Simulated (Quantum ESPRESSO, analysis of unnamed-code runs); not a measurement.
### V_F-V_F (F2 centre) in LiF (Fm-3m): configuration coordinates (+1/0) (Quantum ESPRESSO)

The cell holds 62 atoms: 32 Li and 30 F. Cell: a = 8.130 Å, b = 8.130 Å, c = 8.130 Å, α = 90.0°, β = 90.0°, γ = 90.0°. It derives from LiF. Nearest the centre at fractional (0.250, 0.375, 0.375): Li18 at 1.56 Å, Li11 at 1.56 Å, Li24 at 2.49 Å, Li2 at 2.49 Å, Li55 at 2.49 Å, Li32 at 2.49 Å, F20 at 2.60 Å, F51 at 2.60 Å.

* method: Quantum ESPRESSO plane-wave DFT, PBE, GBRV 1.5 PBE potentials; relaxation of all atoms of a defect supercell at fixed charge in a uniform background (and 2 further levels or steps)
* program: Quantum ESPRESSO 7.5 and analysis of the unnamed code runs 0.2.0
* settings of one run: cutoff 612.256 eV, 161 bands, potential files F: f_pbe_v1.4.uspp.F.UPF, Li: li_pbe_v1.4.uspp.F.UPF, valence F: 7.0, Li: 3.0 e, potential kinds F: us, Li: us
* cost: 12 runs, 15 min in all on 4 MPI ranks of Arm Neoverse V1, shared host (the runs of this entry)
* notes: These are differences at fixed charge from uncorrected cell energies; ions beyond the cell can’t answer, so in an ionic host they are too small. No level is placed here, since that needs the host’s edges and a correction. Limits: one start from small random displacements, which can miss a deeper distorted minimum; one cell of 62 atoms at the zone centre, images 8.1 Å apart; that one point can miss the host’s band edges, so a level near an edge may be bound by the sampling alone; PBE makes the gap too small and tends to spread out bound carriers.
* ΔQ: 1.32 amu½ Å
* relaxation energy of charge plus 1: 0.51 eV
* relaxation energy of charge 0: 0.46 eV
* Huang–Rhys factor of charge 0: 9.9

The change of charge moves the atoms by ΔQ = 1.32 amu½ Å, and the cell's lattice takes up 0.51 eV (charge +1) and 0.46 eV (charge 0). From the minimum of charge 0 to that of charge +1 the largest moves are 0.09 to 0.11 Å, by 4 F and 4 Li atoms, 2.5 to 2.6 Å from the defect's centre.

[Hosts, paths, dates, database ids (printed as entryN), source tags and the programs' standing remarks are cut or masked in the printed files.]
